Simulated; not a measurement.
# A low-energy model for Te2Mo (1T sheet): bands, U and J

Wanted: the parameters of a Hubbard-Kanamori model for Te2Mo (1T sheet).

Calculated with an electronic-structure code; non-magnetic PBEsol, then constrained RPA, plane waves, PAW.

**1. The structure**

The cell holds 3 atoms: 1 Mo and 2 Te. Cell: a = 3.425 Å, b = 3.425 Å, c = 30.489 Å, α = 90.0°, β = 90.0°, γ = 120.0°. Vacuum lies along c.

The structure was relaxed with PBEsol. The structure was generated from a model, not taken from a measurement. The runs that relaxed it are not among those shown. The program's search for lower electronic states was switched off, so nothing shows that the state found is the lowest. Spin-orbit coupling is left out unless a step names it. The default PAW set here is soft_2. Its files were made with PBE. The Coulomb interaction is cut off across the vacuum.

**2. PBEsol bands and orbital weights**

This step: DFT, PBEsol, plane waves, PAW.

The input, input.yaml:

```yaml
crystal:
  lattice:
    - [0.0, 2.42154491, 2.42154491]
    - [2.42154491, -2.42154491, 0.0]
    - [17.60259385, 17.60259385, -17.60259385]
  atoms:
    - { symbol: Mo, position: [0.0, 0.0, 0.3172382753] }
    - { symbol: Te, position: [0.3333333333, 0.6666666667, 0.3785015769] }
    - { symbol: Te, position: [0.6666666667, 0.3333333333, 0.2559749737] }
  periodic: [true, true, false]
kpoints:
  mp_grid: { grid: [12, 12, 1] }
  band_path:
    path:
      - [0.0, 0.0, 0.0]
      - [0.5, 0.0, 0.0]
      - [0.33333333, 0.33333333, 0.0]
      - [0.0, 0.0, 0.0]
    npoints: 10
hamiltonian:
  xc: pbesol
scf:
  occupations: { method: gaussian, width: 0.08 }
  n_extra_bands: 19
  max_iter: 150
  lower_state_search: "off"
output:
  eigenvalues: true
  forces: true
  stress: true
  fatbands: true
  write_density: true
  write_potential: true
  elf: true
  volumetric_format: npy
```

Command:

```console
> dft run input.yaml --threads 4 --pin off --max-ram 14745MiB --backend cpu --events-out ev --progress --plain --runs-dir out
```

Numbers of over 12 decimals in the logs are rounded to 6 here.

What it wrote:

```text
scf.n_extra_bands = 19 over 23 filled bands (N_el = 46.0): the run solves 42 bands
Engine: dft, aarch64-unknown-linux-gnu
Pseudopotentials: kind: paw
Pseudopotential: Mo, paw, valence charge 14, recommended cutoff 420 eV (normal), Mo.paw
Pseudopotential: Te, paw, valence charge 16, recommended cutoff 420 eV (normal), Te.paw
Functional definition: PBEsol
  exchange = pbesol_x
  correlation = pbesol_c
Crystal: 3 atoms, lattice volume = 309.658 Å³
Basis set: ecut = 420 eV, 6041 PW (Γ), exchange–correlation on 48×48×432 points (8 copies of the dense FFT grid, shifted against one another)
Bands: 42, of which v1, the nominal top of the filled ones, is band 23 counted from 1 (22 counted from 0)
Symmetry: 12 space group operations
Space group: P-3m1 (ITA 164), of the structure as read, at distance tolerance 6.8e-5 Å
k-points: 19 of 144
Non-local potential: Mo, projectors of the file, l = 0: 3, l = 1: 2, l = 2: 2, l = 3: 1
Non-local potential: Te, projectors of the file, l = 0: 2, l = 1: 2, l = 2: 2, l = 3: 2
PAW form: soft (Blöchl's): semilocal exchange-correlation on the pseudo side does not see the compensation charge
PAW frozen core: Mo, regenerated for the run's functional, and the local potential with it (the file was generated under x = pbe(κ = 0.804, μ = 0.219515), c = pbe(β = 0.066725))
PAW frozen core: Te, regenerated for the run's functional, and the local potential with it (the file was generated under x = pbe(κ = 0.804, μ = 0.219515), c = pbe(β = 0.066725))
PAW one-centre angular grid: Mo, 590 points (default); XC on 64 Gauss nodes
PAW one-centre angular grid: Te, 590 points (default); XC on 64 Gauss nodes
Initial density: superposition of atomic densities (neutral atoms: chi_scale 0, normalization atom), corrected by the library's trained network
Initial wavefunctions: pseudopotential atomic-orbital guess
Functional: x = pbesol(κ = 0.804, μ = 0.123457), c = pbesol(β = 0.046)
SCF iter   1: F=—  HF=-18700.777359 eV  |F-HF|=—  |Δ(HF+E_count)|=         —  Δρ=2.35e-3  dr2=2.26e-2  ethr=1.77e-3  ⟨swp⟩=13.3  Hψ=6144  notcnv=0  defer=141
preconditioner: auto → LDOS  [insulator: Δε(μ)=0.155 eV  Ē_g=11.792 eV  σ=0.080 eV  W_gap=0.77  n_scr=18 (ndim 8)  ℏωp=9.0 eV  f_vac=0.741  D(μ)=0.96/eV (n_scr^D=6)  ε∞_Penn≈1.6  β→1.0]
SCF iter   2: F=—  HF=-18700.777775 eV  |F-HF|=—  |Δ(HF+E_count)|=   4.16e-4  Δρ=1.66e-3  dr2=1.34e-2  ethr=4.91e-5  ⟨swp⟩=3.5  Hψ=1900  notcnv=0  defer=241
SCF iter   3: F=—  HF=-18700.773668 eV  |F-HF|=—  |Δ(HF+E_count)|=   4.11e-3  Δρ=3.87e-4  dr2=6.39e-4  ethr=2.92e-5  ⟨swp⟩=3.4  Hψ=1444  notcnv=0  defer=241
SCF iter   4: F=—  HF=-18700.773511 eV  |F-HF|=—  |Δ(HF+E_count)|=   1.57e-4  Δρ=6.45e-5  dr2=1.53e-5  ethr=1.39e-6  ⟨swp⟩=3.1  Hψ=1160  notcnv=0  defer=241
SCF iter   5: F=—  HF=-18700.773506 eV  |F-HF|=—  |Δ(HF+E_count)|=   4.97e-6  Δρ=2.08e-5  dr2=5.23e-6  ethr=3.32e-8  ⟨swp⟩=3.9  Hψ=1214  notcnv=0  defer=241
SCF iter   6: F=—  HF=-18700.773506 eV  |F-HF|=—  |Δ(HF+E_count)|=   5.58e-7  Δρ=5.66e-6  dr2=1.30e-7  ethr=1.14e-8  ⟨swp⟩=2.6  Hψ=838  notcnv=0  defer=241
SCF iter   7: F=-18700.773507 eV  HF=-18700.773507 eV  |F-HF|=2.87e-8  |Δ(HF+E_count)|=   9.18e-8  Δρ=1.42e-6  dr2=5.60e-9  ethr=2.17e-10  ⟨swp⟩=32.2  Hψ=10053  notcnv=0
SCF 1 converged in 7 iterations: F = -18700.773507 eV  dr2 = 5.60e-9
  greatest PAW one-centre occupation: 0.999 electrons in one spin orbital (limit 2), on the Mo atom at site 0 (counted from 0), in its partial waves of l = 0
NSCF: frozen V_eff on 31 k-points
SCF converged after 7 iterations
Free energy (F): -18700.773507 eV
Harris-Foulkes:  -18700.773507 eV  (|F-HF|=2.87e-8)
Internal energy: -18700.770408 eV  (E = F + TS)
E sigma→0 (E₀):  -18700.771957 eV
Entropy (-TS):   -0.003099 eV (-1.033 meV/atom)
Fermi energy:    -4.239417 eV
--- Per-component energies (eV) ---
  E_band       = -1363.115474
  E_kinetic    = 805.854844
  E_local      = -111210.314424  (includes V_loc(G=0)·N_el)
  E_nonlocal   = -469.536672
  E_hartree    = 55428.016767
  E_xc         = -430.081992
  E_vxc        = -438.042707  (∫ρ·V_xc dr)
  E_paw        = -12314.367359  (= ΣΔE_a)
  E_vpaw       = -907.113343  (= ΣTr[D̂ρ^β])
  E_aug_tail   = -0.000325  (compensation charges beyond the density's cutoff)
  E_ewald      = 49488.699822
  E_core_change = 0.958930  (= ΣΔE_core)
  E_smearing   = -0.003099  (= −TS)
  E_closure    = -0.000000  (closes the sum)
  Σ components = -18700.773507   (vs F -18700.773507, Δ=0.00e0)
--- Forces (eV/Å), atoms counted from 1 ---
  atom   1  Mo     0.00000000     0.00000000     0.00000000
  atom   2  Te    -0.00538805    -0.00538805     0.00538805
  atom   3  Te     0.00538805     0.00538805    -0.00538805
  max |Σ_I F_I| component: 2.60e-18 eV/Å
--- 2D stress c σ (N/m, compression-positive) ---
        0.090650      -0.045325       0.045325
       -0.045325       0.090650       0.045325
        0.045325       0.045325       0.090650
  P = ½ c Tr σ = 0.1360 N/m
--- Band table (eV; the first three rows and the last of 19) ---
  k-point 0: bands = [... 19 lower, -6.6233, -5.7585, -4.9650, -4.9650, -2.4989, -2.4989, -0.6743 (-0.6767°), -0.4334 (-0.4410°), ... 15 higher]
  k-point 1: bands = [... 19 lower, -6.4507, -5.7608, -5.1457, -5.0881, -2.9751, -2.4855, -1.1122 (-1.1122°), -0.5801 (-0.5801°), ... 15 higher]
  k-point 2: bands = [... 19 lower, -6.5045, -6.0261, -5.4974, -5.2932, -3.6017, -2.5760, -2.1232, -0.8870 (-0.8870°), ... 15 higher]
  k-point 18: bands = [... 19 lower, -8.1648, -7.3815, -7.3815, -4.1322, -4.1322, -3.4885, -1.7049, -1.7049, ... 15 higher]
  ° read free of the cell's end (the report's vacuum.weakly_bound_levels)
```

The job ended after 11 s (4 threads of Arm Neoverse V1, shared host; peak memory 0.76 GiB; 41 s of CPU time).

The electronic bands at the labelled points (eV, zero at the Fermi level):

```tsv
point	band 20	band 21	band 22	band 23	band 24	band 25	band 26	band 27
Γ	-2.38	-1.52	-0.73	-0.73	1.74	1.74	3.57	3.81
halfway	-2.36	-2.09	-1.54	-1.03	0.37	1.38	1.90	3.19
M	-2.86	-2.40	-2.06	-0.51	0.90	1.06	3.04	3.09
halfway	-3.49	-3.11	-2.52	-0.60	0.86	1.03	1.81	3.04
K	-3.93	-3.14	-3.14	0.11	0.11	0.75	2.53	2.53
halfway	-2.92	-2.42	-1.67	-0.75	0.25	0.91	1.80	2.72
Γ	-2.38	-1.52	-0.73	-0.73	1.74	1.74	3.57	3.81
```

Of the projections kept (Mo 4d, Te 5p), the largest for each band there; the rest of the weight can lie on other orbitals:

```tsv
point	band 20	band 21	band 22	band 23	band 24	band 25	band 26	band 27
Γ	Mo 4d 0.78	Mo 4d 0.72	Mo 4d 0.97	Mo 4d 0.97	Te 5p 0.99	Te 5p 0.99	Te 5p 0.04	-
M	Mo 4d 0.61	Te 5p 0.94	Mo 4d 0.75	Te 5p 0.97	Mo 4d 1.00	Mo 4d 0.74	Mo 4d 0.34	Te 5p 0.60
K	Te 5p 0.97	Te 5p 0.57	Te 5p 0.57	Mo 4d 0.69	Mo 4d 0.69	Mo 4d 0.80	Mo 4d 0.48	Mo 4d 0.48
Γ	Mo 4d 0.78	Mo 4d 0.72	Mo 4d 0.97	Mo 4d 0.97	Te 5p 0.99	Te 5p 0.99	Te 5p 0.04	-
```

ELF in the ca plane at fractional y = 0.333, with atoms of Te within 0.2 Å of it. It is the smooth field of the valence electrons, not physical close to the nuclei.

Ten even steps from '0' (0.00) to '9' (0.83), each cell a mean:
```
00000000000001468875556522235555542100000000
00000000000013799852135642222222210000000000
00000000000024899730014642111000000000000000
00000000000014799740025642211111100000000000
00000000000002589864346532233444321000000000
00000000000000246776666322246666654200000000
00000000000000001344553222246666786310000000
00000000000000000123343232246666786410000000
00000000000000124566665322246666775310000000
```
Columns run along c (16.0 Å, from fractional 0.02 to 0.55 of the cell), rows up along a (3.4 Å). Atoms in or near the plane, at fractional coordinates: Te at (0.26, 0.67).

Electrostatic potential energy in the ca plane at fractional y = 0.333, with atoms of Te within 0.2 Å of it. With pseudopotentials it is smooth inside the atoms' cores, unlike the true potential.

Ten even steps from '0' (-21 eV) to '9' (0 eV), each cell a mean:
```
99999999999999998620004676787767899999999999
99999999999999997218930688899888899999999999
99999999999999997169990589999999999999999999
99999999999999997149970588999988999999999999
99999999999999998403402677888878899999999999
99999999999999999752236665677556789999999999
99999999999999999987777532455202689999999999
99999999999999999988887521354101589999999999
99999999999999999875567644566424689999999999
```
Columns run along c (16.0 Å, from fractional 0.02 to 0.55 of the cell; values clipped at the 3rd and 97th percentile), rows up along a (3.4 Å). Atoms in or near the plane, at fractional coordinates: Te at (0.26, 0.67).

**3. Constrained RPA: Mo t2g + anion p, bands v7 to c2, 6×6×1 mesh, medium accuracy**

Constrained RPA screens the interaction with every transition except those inside the target bands, which a later many-body model would treat itself.

This step: constrained RPA on PBEsol, plane waves, PAW.

input.yaml, the sections that differ from step 2:

```yaml
kpoints:
  mp_grid: { grid: [12, 12, 1] }
output:
  crpa:
    kmesh: [6, 6, 1]
    target_bands: [v7, c2]
    projections:
      - { species: Mo, l: d, shell: 4, orbitals: [dxz, dyz, dxy] }
      - { species: Te, l: p, shell: 5 }
  local_orbitals:
    kmesh: [12, 12, 1]
    orbitals:
      - { species: Mo, l: d, shell: 4, orbitals: [dxz, dyz, dxy] }
      - { species: Te, l: p, shell: 5 }
    window: { bands: [v7, c2] }
    seedname: lo
# crystal, hamiltonian, scf: as in step 2
```

What it wrote:

```text
[...]
Crystal: 3 atoms, lattice volume = 309.658 Å³
Basis set: ecut = 420 eV, 6041 PW (Γ)
Bands: 42, of which v1, the nominal top of the filled ones, is band 23 counted from 1 (22 counted from 0)
[... 1 set-up line as in the run before ...]
[...]
k-points: 19 of 144
[...]
SCF iter   1: F=—  HF=-18700.777348 eV  |F-HF|=—  |Δ(HF+E_count)|=         —  Δρ=2.35e-3  dr2=2.26e-2  ethr=1.77e-3  ⟨swp⟩=13.3  Hψ=6144  notcnv=0  defer=141
[...]
SCF iter   7: F=-18700.773519 eV  HF=-18700.773519 eV  |F-HF|=8.34e-9  |Δ(HF+E_count)|=   4.90e-8  Δρ=1.40e-6  dr2=5.32e-9  ethr=2.17e-10  ⟨swp⟩=20.9  Hψ=6441  notcnv=0
SCF 1 converged in 7 iterations: F = -18700.773519 eV  dr2 = 5.32e-9
[...]
NSCF: frozen V_eff on 22 k-points
[...]
cRPA screening: q 1/36
cRPA screening: q 2/36
cRPA screening: q 6/36 (q-point 3)
cRPA screening: q 10/36 (q-point 4)
cRPA screening: q 12/36 (q-point 8)
cRPA screening: q 14/36 (q-point 9)
cRPA screening: q 18/36 (q-point 10)
cRPA screening: q 22/36 (q-point 11)
cRPA screening: q 26/36 (q-point 12)
cRPA screening: q 28/36 (q-point 15)
cRPA screening: q 30/36 (q-point 16)
cRPA screening: q 34/36 (q-point 17)
cRPA screening: q 36/36 (q-point 22)
SCF converged after 7 iterations
Free energy (F): -18700.773519 eV
[...]
Internal energy: -18700.770420 eV  (E = F + TS)
E sigma→0 (E₀):  -18700.771969 eV
Entropy (-TS):   -0.003099 eV (-1.033 meV/atom)
Fermi energy:    -4.239375 eV
[...]
--- Band table (eV; the first three rows and the last of 19) ---
  k-point 0: bands = [... 19 lower, -6.6232, -5.7585, -4.9649, -4.9649, -2.4989, -2.4989, -0.6739, -0.4343, ... 15 higher]
  k-point 1: bands = [... 19 lower, -6.4506, -5.7607, -5.1457, -5.0881, -2.9750, -2.4854, -1.1121, -0.5801, ... 15 higher]
  k-point 2: bands = [... 19 lower, -6.5044, -6.0261, -5.4974, -5.2931, -3.6016, -2.5760, -2.1231, -0.8869, ... 15 higher]
  k-point 18: bands = [... 19 lower, -8.1648, -7.3814, -7.3814, -4.1322, -4.1322, -3.4884, -1.7049, -1.7049, ... 15 higher]
  the weakly bound empty levels are not read free of the cell's end (no_gap_told)
--- cRPA (band scheme, projected local orbitals): target bands 17..25 (1-based), 9 Wannier function(s), 6×6×1 mesh, 50 bands' worth read of 55 solved, ecut_chi 136.0 eV, v(q+G=0) probe_charge, pair densities all_electron ---
  χ-basis size per q: N_G = 1109..1155
  window electrons = 14.0000, filled by tetrahedron_uncorrected; constrained ε̄⁻¹(q = 0, 0) head = 0.577254; min gauge Gram eig = 0.2124
  Kanamori averages over each shell's own Wannier functions (sites counted from 0, functions from 1):
  Each shell's averages of U are screened by what lies outside the whole window alone: parameters of one model of all the shells.
    Site 0, 4D, 3 of 5 d orbitals (Wannier functions 1, 2, 3; wannier90's mr 2, 3, 5):
      screened: U = 3.4403 eV, U' = 2.7211 eV, J = 0.3446 eV
      screened, to within: U = 7.0e-3 eV, U' = 7.0e-3 eV, J = 5.6e-4 eV
      bare: V = 12.5022 eV, V' = 11.4981 eV, J = 0.4810 eV
    Site 1, 5P, 3 of 3 p orbitals (Wannier functions 4, 5, 6; wannier90's mr 1, 2, 3):
      screened: U = 3.2015 eV, U' = 2.4736 eV, J = 0.2418 eV
      screened, to within: U = 7.5e-3 eV, U' = 7.5e-3 eV, J = 6.5e-4 eV
      bare: V = 9.1736 eV, V' = 7.7853 eV, J = 0.4161 eV
    Site 2, 5P, 3 of 3 p orbitals (Wannier functions 7, 8, 9; wannier90's mr 1, 2, 3):
      screened: U = 3.2015 eV, U' = 2.4736 eV, J = 0.2418 eV
      screened, to within: U = 7.5e-3 eV, U' = 7.5e-3 eV, J = 6.5e-4 eV
      bare: V = 9.1736 eV, V' = 7.7853 eV, J = 0.4161 eV
  Hermiticity witness max|P − P†| over intra, direct and exchange elements: 1.60e-14 eV (screened), 1.78e-15 eV (bare)
  Reality witness max|Im| over intra, direct and exchange elements: 1.46e-12 eV (screened), 3.76e-12 eV (bare)
```

It took 7.4 min on 4 threads; peak memory 2.1 GiB; 29 min of CPU time.

Numbers from this step:

```
U                                                 : 3.440 eV
U prime (inter-orbital)                           : 2.721 eV
J                                                 : 0.3446 eV
bare V                                            : 12.50 eV
bare J                                            : 0.4810 eV
stated bound on U                                 : 0.006971 eV
U over bare V                                     : 0.2752
electrons in the window                           : 14.00
head of the constrained inverse dielectric matrix : 0.5773
least eigenvalue of the projection's overlap      : 0.2124
target functions                                  : 9
bands in the sums                                 : 50
r.m.s. miss of the model bands                    : 0.007437 eV
width of the target bands                         : 8.334 eV
weight of the projected orbitals in the window    : 0.9459
```

On the Mo t2g shell, screening brings the on-site interaction from 12.5 eV down to U = 3.44 eV.

Kanamori averages over each shell's functions. Crpa shells, by row:

```tsv
site	element	shell	orbitals	U (eV)	U' (eV)	J (eV)	bare V (eV)	bare V' (eV)	bare J (eV)	bound on U (eV)
1	Mo	4D	3	3.44	2.721	0.3446	12.5	11.5	0.481	0.006971
2	Te	5P	3	3.201	2.474	0.2418	9.174	7.785	0.4161	0.007426
3	Te	5P	3	3.201	2.474	0.2418	9.174	7.785	0.4161	0.007426
```

Projected local orbitals of the target window. The electronic bands at the labelled points (eV, zero at the Fermi level; # counts the bands kept):

```tsv
point	#4	#5	#6	#7	#8	#9
Γ	-2.38	-1.52	-0.73	-0.73	1.74	1.74
halfway	-2.36	-2.09	-1.54	-1.03	0.37	1.38
M	-2.86	-2.40	-2.06	-0.51	0.90	1.06
halfway	-3.49	-3.11	-2.52	-0.60	0.86	1.03
K	-3.93	-3.14	-3.14	0.11	0.11	0.75
halfway	-2.92	-2.42	-1.67	-0.75	0.25	0.91
Γ	-2.38	-1.52	-0.73	-0.73	1.74	1.74
```

The same for Kohn-Sham, solved directly:

```tsv
point	#4	#5	#6	#7	#8	#9
Γ	-2.38	-1.52	-0.73	-0.73	1.74	1.74
M	-2.86	-2.40	-2.06	-0.51	0.90	1.06
K	-3.93	-3.14	-3.14	0.11	0.11	0.75
Γ	-2.38	-1.52	-0.73	-0.73	1.74	1.74
```

The first set of electronic bands as a text plot (rows in eV):

```
    1.6 |*********                                         ******
    1.2 |   **    ****        ****             *****     **
    0.9 |     **      *************************     *********
    0.5 |       ********             ***              ***
    0.2 |                               *******   ****
   -0.2 |                             ***  *******
   -0.5 |               **************            **
   -0.8 |*****      ****                            *****  ******
   -1.2 |     ******                                  *****
   -1.5 |*******  **                                **     ******
   -1.9 |       **  **********                           **
   -2.2 |*************      ******                **  ***********
   -2.6 |       **  ********    *****          ***  *****
   -2.9 |***              ******  *  ****  ****   *******       *
   -3.3 |   **                  ********************         ***
   -3.6 |     **  **               ***         ***         **
   -4.0 |       **    *************** *********   *********
   -4.3 |         ****               *              **
   -4.7 |         ****                **   **     **
   -5.0 |       **    **             *************    ***
   -5.4 |     **      ***************   ***    ***       **
   -5.7 |*****                       ***   ****            ******
   -6.1 |               **         **
   -6.4 |                 *********
         Γ                   M           K                      Γ
```

Onsite levels, by row:

```tsv
orbital	level less Fermi level (eV)
Mo1 dxz	-1.108
Mo1 dyz	-1.108
Mo1 dxy	-1.108
Te2 pz	-2.824
Te2 px	-2.824
Te2 py	-2.824
Te3 pz	-2.824
Te3 px	-2.824
Te3 py	-2.824
```

Largest distinct elements between sites. Hoppings, by row:

```tsv
from	to	cell	distance (Å)	t (eV)
Mo1 dxz	Te3 pz	-1 -1 0	2.72	0.8592
Te3 pz	Te2 pz	-1 -1 0	5.44	0.7344
Mo1 dxz	Mo1 dxz	1 1 0	3.425	-0.5469
Te2 py	Te2 px	0 -1 0	3.425	-0.4669
Te2 px	Te2 px	0 1 0	3.425	0.3972
Te3 px	Te3 pz	1 1 0	3.425	0.3473
Te3 px	Te2 px	1 0 0	4.227	0.3088
Te3 pz	Mo1 dxz	0 0 0	2.72	-0.2365
Mo1 dxy	Mo1 dyz	-1 -1 0	3.425	0.2331
Mo1 dxy	Mo1 dxy	-1 0 0	3.425	0.1606
Te2 pz	Te3 px	0 0 0	4.227	0.1514
Te3 pz	Te2 pz	-2 -1 0	8.048	0.1027
```

**4. Outcome**

- Mo t2g + anion p: U 3.44 eV, U′ 2.72 eV, J 0.34 eV, bare V 12.5 eV
- method: constrained RPA on non-magnetic PBEsol, 6×6×1 mesh, static; search for lower states off

What this shows: For Mo t2g + anion p, screening cuts the on-site interaction from 12.50 eV to 3.44 eV (28 %), while J goes only from 0.48 eV to 0.34 eV: the monopole is screened far more than the multipoles. U − 2J differs from U′ by +0.03 eV, so the Kanamori relation holds well. The parent state is non-magnetic and the interaction static (zero frequency); U depends on the window and the orbitals, so it belongs to this model alone. The bands cross the Fermi level under this constraint, which need not be the crystal's state: magnetic order, correlation or a lattice distortion may open a gap. A window that holds the anion p bands defines a model with explicit ligands; its U belongs to that model and is not the U of DFT+U.

[Paths, hosts, dates, memory and timing lines, banners, echoed tables and standing remarks are left out of the program output.]

[Logs are printed without paths, hosts, clocks, repeated set-up lines and the standing remarks that a program may print on its own settings, such as how far it seeks lower states.]

[Runs of the session that timed out or met a known fault of the program may be left out.]

[Hosts, paths, dates, database ids (printed as entryN), source tags and the programs' standing remarks are cut or masked in the printed files.]
